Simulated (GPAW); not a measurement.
**O K ELNES/XANES of Ba2SrTeO6 (R-3) from DFT**

What does one-electron theory with a core hole give for the O K edge of Ba2SrTeO6 (R-3)?

Main program and level: GPAW 26.7.0; X-ray absorption from dipole matrix elements to empty bands, plane-wave PAW LDA.

## (1) Set-up

It takes space group R-3 (No. 148, trigonal). The conventional cell has a = 6.189 Å, b = 6.189 Å, c = 14.900 Å, α = 90.00°, β = 90.00°, γ = 120.00°. Ba has 12 O at 2.79 to 3.42 Å nearest. Nearest to Te lie 6 O at 1.96 Å. Nearest to Sr lie 6 O at 2.44 Å. Nearest to O lie 1 Te at 1.96 Å and 1 Sr at 2.44 Å and 4 Ba at 2.79 to 3.42 Å. Farther neighbours and most contacts between anions are not listed.

As a file:

```xyz
10
Lattice="3.0945 1.7866 4.9666 -3.0945 1.7866 4.9666 0.0000 -3.5732 4.9666" Properties=species:S:1:pos:R:3 pbc="T T T"
Ba    0.0000    0.0000   11.1442
Ba    0.0000    0.0000    3.7557
Te    0.0000    0.0000    7.4499
Sr    0.0000    0.0000    0.0000
O    -1.5199   -0.5127    8.5809
O     0.3159    1.5726    8.5809
O     1.2040   -1.0599    8.5809
O    -0.3159   -1.5726    6.3190
O     1.5199    0.5127    6.3190
O    -1.2040    1.0599    6.3190
```

## (2) Ground state of the crystal

The ground state comes first: it tells whether the system has a gap, which decides how the excited electron is treated.

scf.py

```python
import numpy as np
from ase import Atoms
from ase.parallel import parprint, paropen
from gpaw import GPAW, PW, FermiDirac, Mixer, MixerDif, setup_paths
from gpaw.test import gen
setup_paths.insert(0, '.')
gen('O', name='nch1s', xcname='LDA', corehole=(1, 0, 0), write_xml=True)
from gpaw.mpi import world
world.barrier()

atoms = Atoms('Ba2TeSrO6',
    cell=[[3.09447102, 1.78659367, 4.96661098],
     [-3.09447102, 1.78659367, 4.96661098],
     [0, -3.57318735, 4.96661098]],
    scaled_positions=[[0.74794, 0.74794, 0.74794],
     [0.25206, 0.25206, 0.25206],
     [0.5, 0.5, 0.5],
     [0, 0, 0],
     [0.282494, 0.77366, 0.671559],
     [0.77366, 0.671559, 0.282494],
     [0.671559, 0.282494, 0.77366],
     [0.22634, 0.328441, 0.717506],
     [0.717506, 0.22634, 0.328441],
     [0.328441, 0.717506, 0.22634]],
    pbc=True)
atoms.calc = calc = GPAW(legacy_gpaw=True, mode=PW(500, force_complex_dtype=True), xc='LDA', setups={4: 'nch1s'},
    kpts={'size': (3, 3, 3), 'gamma': True}, occupations=FermiDirac(0.05),
    charge=0, mixer=Mixer(0.1, 5, 50), maxiter=150,
    convergence={'density': 0.0001, 'eigenstates': 1e-6}, txt='scf.txt')
energy = atoms.get_potential_energy() + calc.get_reference_energy()
ef = calc.get_fermi_level()
out = dict(energy=energy, fermi=ef, forces=atoms.get_forces().tolist())
parprint(f'all-electron energy {energy:.4f} eV, Fermi level {ef:.4f} eV')
ev = np.array([[calc.get_eigenvalues(k, s) for k in range(len(calc.get_ibz_k_points()))] for s in range(calc.get_number_of_spins())])
out['homo'], out['lumo'], out['counts'] = ev[ev < ef].max(), ev[ev > ef].min(), sorted(set((ev < ef).sum((0, 2)).tolist()))
out['filled'] = (ev[:, 0] < ef).sum(1).tolist()
import json
with paropen('out.json', 'w') as f:
    json.dump(out, f)
```

Started as:

```sh
$ OMP_NUM_THREADS=1 mpirun -n 4 gpaw python scf.py
```

Numbers of over 12 decimals in the logs are rounded to 6 here.

The log of the run:

```text
Input parameters:
  convergence: {density: 0.0001,
                eigenstates: 1e-06}
  kpts: {gamma: True,
         size: (3, 3, 3)}
  maxiter: 150
  mixer: {backend: pulay,
          beta: 0.1,
          method: separate,
          nmaxold: 5,
          weight: 50}
  mode: {ecut: 500.0,
         force_complex_dtype: True,
         name: pw}
  occupations: {fixmagmom: False,
                name: fermi-dirac,
                width: 0.05}
  setups: {4: nch1s}

Initialize ...

[... PAW data sets ...]

Reference energy: -725417.226722  # eV

Spin-paired calculation

[... convergence settings ...]
Symmetries present (total): 1
  [... symmetry matrices ...]

27 k-points: 3 x 3 x 3 Monkhorst-Pack grid
14 k-points in the irreducible part of the Brillouin zone
       k-points in crystal coordinates                weights
   0:     0.00000000    0.00000000    0.00000000          1/27
   1:     0.00000000    0.00000000    0.33333333          2/27
   2:     0.00000000    0.33333333   -0.33333333          2/27
   3:     0.00000000    0.33333333    0.00000000          2/27
   4:     0.00000000    0.33333333    0.33333333          2/27
   5:     0.33333333   -0.33333333   -0.33333333          2/27
   6:     0.33333333   -0.33333333    0.00000000          2/27
   7:     0.33333333   -0.33333333    0.33333333          2/27
   8:     0.33333333    0.00000000   -0.33333333          2/27
   9:     0.33333333    0.00000000    0.00000000          2/27
          ...
  13:     0.33333333    0.33333333    0.33333333          2/27

Wave functions: Plane wave expansion
  Cutoff energy: 500.000 eV
  Number of coefficients (min, max): 4166, 4194
  Pulay-stress correction: 0.000000 eV/Ang^3 (de/decut=0.000000)
  Using FFTW library
  Wavefunction extrapolation:
    Improved wavefunction reuse through dual PAW basis

Occupation numbers: Fermi-Dirac:
  width: 0.0500  # eV

Eigensolver
   Davidson(niter=2)

Densities:
  Coarse grid: 32*32*32 grid
  Fine grid: 64*64*64 grid
  Total Charge: 0.000000

Density mixing:
  Method: separate
  Backend: pulay
  Linear mixing parameter: 0.1
  old densities: 5
  Width of damping distribution: 1.1
  Damping of long wavelength oscillations: 50

[... Hamiltonian set-up ...]
Number of atoms: 10
Number of atomic orbitals: 43
Number of bands in calculation: 43
Number of valence electrons: 72
Bands to converge: occupied

... initialized

Initializing position-dependent things.

Density initialized from atomic densities
Creating initial wave functions:
  43 bands from LCAO basis set

           Ba

             O
        O     O
           Te
         O     O
          O

            Ba

            Sr

Atomic positions and initial magnetic moments

Positions:
   0 Ba    -0.000000   -0.000000   11.144181    ( 0.0000,  0.0000,  0.0000)
   1 Ba    -0.000000   -0.000000    3.755652    ( 0.0000,  0.0000,  0.0000)
   2 Te     0.000000   -0.000000    7.449916    ( 0.0000,  0.0000,  0.0000)
   3 Sr     0.000000    0.000000    0.000000    ( 0.0000,  0.0000,  0.0000)
   4 O     -1.519899   -0.512688    8.580878    ( 0.0000,  0.0000,  0.0000)
   5 O      0.315949    1.572615    8.580878    ( 0.0000,  0.0000,  0.0000)
   6 O      1.203950   -1.059927    8.580878    ( 0.0000,  0.0000,  0.0000)
   7 O     -0.315949   -1.572615    6.318955    ( 0.0000,  0.0000,  0.0000)
   8 O      1.519899    0.512688    6.318955    ( 0.0000,  0.0000,  0.0000)
   9 O     -1.203950    1.059927    6.318955    ( 0.0000,  0.0000,  0.0000)

Unit cell:
           periodic     x           y           z      points  spacing
  1. axis:    yes    3.094471    1.786594    4.966611    32     0.1576
  2. axis:    yes   -3.094471    1.786594    4.966611    32     0.1576
  3. axis:    yes    0.000000   -3.573187    4.966611    32     0.1576

  Lengths:   6.118406   6.118406   6.118406
  Angles:   60.764196  60.764196  60.764196

Effective grid spacing dv^(1/3) = 0.1713

iter:   1   -75.560607
iter:   2   -71.504797   -0.72  -0.87
iter:   3   -67.956379   -0.76  -1.00
iter:   4   -68.008057   -1.18  -1.33
iter:   5   -67.789064   -1.91  -1.64
iter:   6   -67.785374   -3.22  -2.26
iter:   7   -67.779103c  -3.26  -2.43
iter:   8   -67.779631c  -4.10  -2.75
iter:   9   -67.784083c  -3.76  -2.70
iter:  10   -67.777907c  -3.53  -2.55
iter:  11   -67.777873c  -5.08  -3.23
iter:  12   -67.778332c  -4.60  -3.34
iter:  13   -67.777835c  -4.58  -3.09
iter:  14   -67.777821c  -6.31c -3.85
iter:  15   -67.777821c  -6.65c -4.24c

Converged after 15 iterations.

Dipole moment: (-0.000000, -0.000000, 0.000000) |e|*Ang

Energy contributions relative to reference atoms: (reference = -725417.226722)

Kinetic:        +23.121820
Potential:      -13.470696
External:        +0.000000
XC:             -76.319898
Entropy (-ST):   -0.000000
Local:           -1.109047
SIC:             +0.000000
--------------------------
Free energy:    -67.777821
Extrapolated:   -67.777821

Showing only first 2 kpts
 Kpt  Band  Eigenvalues  Occupancy
  0    34      5.59430    2.00000
  0    35      5.59430    2.00000
  0    36      8.64535    0.00000
  0    37     11.17837    0.00000

  1    34      5.55219    2.00000
  1    35      5.65698    2.00000
  1    36      9.55528    0.00000
  1    37     11.19676    0.00000

Fermi level: 7.14253

Gap: 2.941 eV
Transition (v -> c):
  (s=0, k=4, n=35, [0.00, 0.33, 0.33]) -> (s=0, k=0, n=36, [0.00, 0.00, 0.00])
Direct/indirect transitions are different
Direct gap: 3.051 eV
Transition at: (s=0, k=0, n=35, [0.00, 0.00, 0.00])

Forces in eV/Ang:
  0 Ba    0.00000   -0.00000   -0.04819
  1 Ba   -0.00000    0.00000    0.04819
  2 Te    0.00000    0.00000   -0.00000
  3 Sr    0.00000   -0.00000   -0.00000
  4 O     0.40132    0.16172   -0.29152
  5 O    -0.06061   -0.42842   -0.29152
  6 O    -0.34072    0.26669   -0.29152
  7 O     0.06061    0.42842    0.29152
  8 O    -0.40132   -0.16172    0.29152
  9 O     0.34072   -0.26669    0.29152
Scalar-relativistic atomic LDA calculation for O (Oxygen, Z=8)
Core hole in 1s state (1s occupation: 2.0)
300 radial gridpoints.
|------------------------------------------------|
|------------------------------------------------|
[... the atom generator's iteration count ...]

Energy contributions:
-------------------------
Kinetic:      +74.266897
XC:            -7.772280
Potential:   -141.018865
-------------------------
Total:        -74.524248

state      eigenvalue         ekin         rmax
-----------------------------------------------
1s^2.0 :   -18.772897    28.821965        0.130
2s^2.0 :    -0.872866     3.204810        0.874
2p^4.0 :    -0.337925     2.553337        0.813
-----------------------------------------------
(units: Bohr and Hartree)

Generating PAW setup
Kinetic energy of the core from tauc = 57.689706
Cutoffs:
rc(s)=1.300
rc(p)=1.130
rc(d)=1.170
rc(vbar)=1.300
rc(comp)=1.260
rc(nct)=1.300

Kinetic energy of the core states: 57.643930
Charge: 0.0
Core electrons: 2.0
Valence electrons: 6.0
Pseudo-core charge: 0.000776
Shape function alpha=6.299
Pseudo-electron charge 5.666261
state    eigenvalue         norm
--------------------------------
2s(2) :    -0.872866     1.079797
*s    :     0.127134
2p(4) :    -0.337925     0.876472
*p    :     0.662075
*d    :     0.000000
--------------------------------

Diagonalizing with gridspacing h=0.050

state   all-electron     PAW
-------------------------------
2s:      -0.872866    -0.873954
2p:      -0.337925    -0.341740
*d:                    0.050276
*f:                    0.077289
-------------------------------
all-electron energy -725485.0045 eV, Fermi level 7.1425 eV
```

The job ended after 13 s (4 MPI ranks of AMD EPYC 9R14 (Zen 4), shared host; peak memory 0.25 GiB).

The mesh shows a gap of 2.94 eV, so the hole is first treated in a charged cell, without the excited electron.

## (3) Reference energy of the cell

The photon energy needs a difference of total energies, so the cell and mesh of the coming hole run are first run without a hole.

Edit scf.py of step 2 so:

```diff
@@ -26,3 +26,3 @@
 atoms.calc = calc = GPAW(legacy_gpaw=True, mode=PW(500, force_complex_dtype=True), xc='LDA', setups={4: 'nch1s'},
-    kpts={'size': (3, 3, 3), 'gamma': True}, occupations=FermiDirac(0.05),
+    kpts={'size': (3, 3, 3), 'gamma': True}, occupations=FermiDirac(0.02),
     charge=0, mixer=Mixer(0.1, 5, 50), maxiter=150,
```

The log of the run:

```text
Input parameters:
  convergence: {density: 0.0001,
                eigenstates: 1e-06}
  kpts: {gamma: True,
         size: (3, 3, 3)}
  maxiter: 150
  mixer: {backend: pulay,
          beta: 0.1,
          method: separate,
          nmaxold: 5,
          weight: 50}
  mode: {ecut: 500.0,
         force_complex_dtype: True,
         name: pw}
  occupations: {fixmagmom: False,
                name: fermi-dirac,
[...]
2s(2) :    -0.872866     1.079797
*s    :     0.127134
2p(4) :    -0.337925     0.876472
*p    :     0.662075
*d    :     0.000000
--------------------------------

Diagonalizing with gridspacing h=0.050

state   all-electron     PAW
-------------------------------
2s:      -0.872866    -0.873954
2p:      -0.337925    -0.341740
*d:                    0.050276
*f:                    0.077289
-------------------------------
all-electron energy -725485.0045 eV, Fermi level 6.6224 eV
[key lines of the parts left out:]
Converged after 15 iterations.
Dipole moment: (-0.000000, -0.000000, 0.000000) |e|*Ang
Free energy:    -67.777821
Fermi level: 6.62242
```

Elapsed: 11 s, on 4 MPI ranks; peak memory 0.26 GiB.

Reference energy: -725485.005 eV with the cores included.

(Continued in part 2 of 3.)

[Banner, clock and machine lines of the logs are left out without a mark of their own.]

[Logs are printed without paths, hosts, clocks, repeated set-up lines and the standing remarks that a program may print on its own settings, such as how far it seeks lower states.]

[Hosts, paths, dates, database ids (printed as entryN), source tags and the programs' standing remarks are cut or masked in the printed files.]

[Lists of maxima count a maximum above −3 eV only where it reaches 4 % of the highest in the window and stands out from its surroundings by 2 % of it (1.5 % where it reaches 55 %); shoulders and weaker maxima are passed over, and of the rest the first, up to two pre-edge ones and the few strongest are named.]
